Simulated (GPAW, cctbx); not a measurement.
# Bonding in CaPb3 as X-rays see it

Aim: compute the bonding part of the density of CaPb3, find which reflections carry it, and see how it biases an ordinary refinement.

The structure was built from the Cu3Au structure type, with a starting volume within about 10 % of a database entry's, and then relaxed; it need not be the stable form. All numbers below are calculated.

**1. Relax the structure**

The density hangs on the geometry, so cell and atoms are relaxed first, with the symmetry held. The cutoff is set higher than for the density because stress converges slowly with plane waves.

Settings: GPAW 26.7.0, PBE, 570 eV, 4×4×4 k-points, Fermi–Dirac width 0.1 eV, BFGS to 0.03 eV/Å.

```text
cell
1.0
     4.971292043    0.000000000    0.000000000
     0.000000000    4.971292043    0.000000000
     0.000000000    0.000000000    4.971292043
Ca Pb
1 3
Direct
0.000000000 0.000000000 0.000000000
0.000000000 0.500000000 0.500000000
0.500000000 0.000000000 0.500000000
0.500000000 0.500000000 0.000000000
```

```console
$ OMP_NUM_THREADS=1 mpirun -n 4 gpaw python run.py > gpaw.log
```

```text
BFGS:    0      -14.756850        0.035454
BFGS:    1      -14.756901        0.034098
BFGS:    2      -14.757050        0.035420
BFGS:    3      -14.757289        0.001226
cell  4.9797 4.9797 4.9797  90.00 90.00 90.00
volume 123.483 A^3, largest force 0.000 eV/A, largest stress 0.01 GPa
```

After 3 steps the volume has changed by +0.5 % and the energy by 0.000 eV; the largest stress left is 0.01 GPa. It took 42 s on 4 cores of Arm Neoverse N1 (shared host), peak memory 0.81 GiB.

Relaxed structure: Pm-3m (no. 221), a = 4.9797 Å, b = 4.9797 Å, c = 4.9797 Å, α = 90.00°, β = 90.00°, γ = 90.00°.

```csv
atom,mult.,x,y,z
Pb1,3,0,1/2,1/2
Ca1,1,0,0,0
```

**2. Density and charge transfer**

X-rays see the whole electron density, so the PAW density is rebuilt with its core regions. Subtracting spherical free atoms from the same code cancels the cores and leaves the deformation density Δρ, the part due to bonding.

Settings: PBE, 450 eV, 5×5×5 k-points, Fermi–Dirac width 0.1 eV; primitive cell of 4 atoms.

```console
$ OMP_NUM_THREADS=1 mpirun -n 4 gpaw python run.py > gpaw.log
```

```text
|iter:   1|       0s |  -14.340110 | +0.15 |       |
|iter:   2|       1s |  -14.607888 | -0.72 | -1.59 |
|iter:   3|       2s |  -14.606435 | -1.96 | -1.65 |
...
|iter:   9|       7s |  -14.595855c| -6.50 | -4.28c|
|iter:  10|       7s |  -14.595855c| -7.34 | -4.73c|
|iter:  11|       8s |  -14.595855c| -7.97c| -5.48c|
```

```text
grid (50, 50, 50)  electrons 266.000  moved by bonding 0.482 e
deformation density beyond 0.5 A of the nuclei: max 0.055, min -0.030 e/A^3
atom        x       y       z   Voronoi charge  moment
Pb1    0.0000  0.5000  0.5000     -0.030       0.00
Pb2    0.5000  0.0000  0.5000     -0.030       0.00
Pb3    0.5000  0.5000  0.0000     -0.030       0.00
Ca4    0.0000  0.0000  0.0000      0.089       0.00
mean inner potential of superposed free atoms 18.899 V
total magnetic moment 0.000 muB
```

Deformation density in a plane through the shortest contact of the Pb atom at the origin, in 0.01 e/Å³ (clipped at ±99); x from -1.6 to 5.1 Å, y from 2.4 down to -2.4 Å:

```text
  1   1   1   0  -1  -1  -1   0   0  -1  -1  -1   0   1   1   1
  0   1   1   1   1   0   0  -1  -1   0   0   1   1   1   1   0
  0   1   1   1   1   0   0  -1  -1   0   0   1   1   1   1   0
  0   1   1   0   0  -1  -1   0   0  -1  -1   0   0   1   1   0
  1   1  -1  -2  -2  -3  -1   0   0  -1  -3  -2  -2  -1   1   1
  1   0  -2   0   .  -1  -1   0   0  -1  -1   .   0  -2   0   1
  1   0   0   .   .   0  -1   1   1  -1   0   .   .   0   0   1
  0  -1  -2  -3   .  -1   0   1   1   0  -1   .  -3  -2  -1   0
  0  -1  -2  -2  -2  -1   1   1   1   1  -1  -2  -2  -2  -1   0
  0  -1  -1   0   0   1   1   0   0   1   1   0   0  -1  -1   0
 -1   0   0   1   1   1   1   0   0   1   1   1   1   0   0  -1
 -1   0   0   0   1   1   1   0   0   1   1   1   0   0   0  -1
  0  -1  -1  -1   0   1   1   1   1   1   1   0  -1  -1  -1   0
```

Atoms in or within 0.15 Å of the plane: Pb (0.0, 0.0), Pb (3.5, 0.0) Å. Dots mark points within about 0.45 Å of a nucleus; large values next to them are atomic features.

Pb gains most (-0.03 e) and Ca loses most (+0.09 e), as electronegativity suggests. Along the shortest contact from the Pb atom at the map's origin, Pb–Pb at 3.52 Å, Δρ is +0.01 e/Å³ at the midpoint: little piles up between the atoms, as is usual in a metallic crystal, which this run finds. At the midpoints of other shortest contacts it is 0.00 (Pb–Ca, 3.52 Å) e/Å³. Point values carry grid noise of about 0.01 e/Å³. The run needed 11 iterations, 14 s.

**3. Structure factors**

The Fourier components of Δρ, added to those of the free atoms, give the static X-ray structure factors; the Mott–Bethe relation turns them into the Fourier components V of the potential that fast electrons feel.

```text
static structure factors of the conventional cell: F in electrons, V (Mott-Bethe) in volts
   h  k  l      d  |F| table  |F| free   |F| DFT   change   |V| free  |V| DFT  change %
   0  1  0  4.9797    60.261    60.124    60.063   -0.061     1.727    1.783      3.3
   0  1  1  3.5212    58.333    58.252    58.260    0.008     1.725    1.721     -0.2
   1  1  1  2.8750   230.054   229.942   229.859   -0.082    11.063   11.089      0.2
   0  2  0  2.4899   222.683   222.596   222.449   -0.147     9.988   10.022      0.3
   0  2  1  2.2270    53.911    53.889    53.782   -0.107     1.493    1.513      1.3
   1  2  1  2.0330    52.775    52.756    52.633   -0.123     1.418    1.437      1.3
   0  2  2  1.7606   200.810   200.785   200.828    0.043     7.503    7.498     -0.1
   0  3  0  1.6599    49.940    49.921    49.897   -0.025     1.235    1.238      0.2
   1  2  2  1.6599    49.940    49.921    49.919   -0.002     1.235    1.236      0.0
   0  3  1  1.5747    49.130    49.109    49.116    0.007     1.187    1.186     -0.1
   1  3  1  1.5014   188.913   188.888   188.927    0.039     6.452    6.449     -0.1
   2  2  2  1.4375   185.494   185.463   185.534    0.070     6.177    6.172     -0.1
   0  3  2  1.3811    46.969    46.936    46.975    0.038     1.067    1.064     -0.3
   1  3  2  1.3309    46.319    46.283    46.319    0.036     1.033    1.031     -0.2
```

The largest X-ray change is -0.15 e on 020, 0.1 % of |F|. For electrons V goes as (Z − F)/g², so a change of F counts against Z − F, which is small at low angle and wherever the atoms' terms cancel: |V| of 010 moves by +3.3 % (1.73 to 1.78 V) against -0.1 % in |F|. The last three rows still change by up to 0.07 e; the table stops while the angles are still low. The tabulated Hartree–Fock atoms differ from the free DFT atoms by up to 0.14 e, so the choice of reference atom matters too.

**4. How cheap can the run be?**

Cutoff and k-mesh: one is changed at a time, to find what the result needs.

| run | ΔF 020 (e) | ΔF 121 (e) | ΔF 021 (e) | q(Pb) (e) | moved (e) | time |
| --- | --- | --- | --- | --- | --- | --- |
| 450 eV 5×5×5 | -0.147 | -0.123 | -0.107 | -0.030 | 0.482 | 14 s |
| 250 eV 5×5×5 | -0.164 | -0.116 | -0.101 | -0.031 | 0.658 | 9.7 s |
| 350 eV 5×5×5 | -0.152 | -0.123 | -0.107 | -0.030 | 0.499 | 13 s |
| 750 eV 5×5×5 | -0.146 | -0.123 | -0.107 | -0.030 | 0.488 | 23 s |
| 450 eV 2×2×2 | -0.172 | -0.128 | -0.091 | -0.007 | 0.464 | 12 s |
| 450 eV 3×3×3 | -0.149 | -0.125 | -0.115 | -0.025 | 0.495 | 11 s |

Within 0.01 e of the base on all three: 450 eV 3×3×3, 350 eV 5×5×5 and 750 eV 5×5×5. The largest error, 0.025 e, comes with 450 eV 2×2×2. The moved charge is off by up to 37 % among these runs. Times are from shared hosts.

**5. What a spherical-atom refinement makes of it**

Routine crystallography fits spherical atoms. To see the bias, intensities are simulated from tabulated atoms plus the DFT change ΔF, so that bonding alone can misfit (5694 reflections of the full sphere, merged to the counts below, to 0.45 Å, 1.5 % proportional noise plus counting noise, assumed isotropic U as listed, Δρ smeared by the mean U) and refined with cctbx over different ranges.

| range | data | R1 | GooF | U Pb1 (true 0.0051) | U Ca1 (true 0.0087) | largest shift (Å) | Δρ max, min (e/Å³) |
| --- | --- | --- | --- | --- | --- | --- | --- |
| all data | 184 | 0.0022 | 0.92 | 0.0051 | 0.0087 | 0.0000 | 0.38, -0.27 |
| low resolution, d > 0.84 | 39 | 0.0020 | 0.98 | 0.0051 | 0.0090 | 0.0000 | 0.28, -0.09 |
| high order, d < 0.75 | 133 | 0.0022 | 0.90 | 0.0051 | 0.0086 | 0.0000 | 0.42, -0.27 |
| occupancies free, d > 0.7 | 60 | 0.0017 | 0.87 | 0.0052 | 0.0094 | 0.0000 | 0.22, -0.14 |

With all data GooF is 0.92, so at this noise the bonding hardly shows; the top residual peak lies 2.49 Å from Pb and 2.49 Å from Pb. No U is off by more than 3 s.u. at low resolution. Symmetry fixes every coordinate, so the shifts are zero by construction. With Pb1 held at 1 and the scale free, the other occupancies refine to Ca1 1.013(0.005), within three s.u. of full.

**6. Answer**

Bonding moves 0.48 e in the primitive cell of CaPb3 and changes the structure factors of the conventional cell in the table above by at most 0.15 e (020, 0.1 %), and among reflections above 2 % of the strongest by up to 0.2 % (121). The shortest bond, Pb–Pb, has Δρ = +0.01 e/Å³ at its midpoint, with no localised bond charge. Within 0.01 e of the base on all three: 450 eV 3×3×3, 350 eV 5×5×5 and 750 eV 5×5×5. The largest error, 0.025 e, comes with 450 eV 2×2×2. The moved charge is off by up to 37 % among these runs. With all data GooF is 0.92, so at this noise the bonding hardly shows. Limits: static density, frozen cores, no spin–orbit coupling.

[Outputs are excerpts: Python notices, other lines and further rows are left out; steps that failed or that the build refused (PBEsol, TPSS) are not shown.]

[Logs are printed without paths, hosts, clocks, repeated set-up lines and the standing remarks that a program may print on its own settings, such as how far it seeks lower states.]
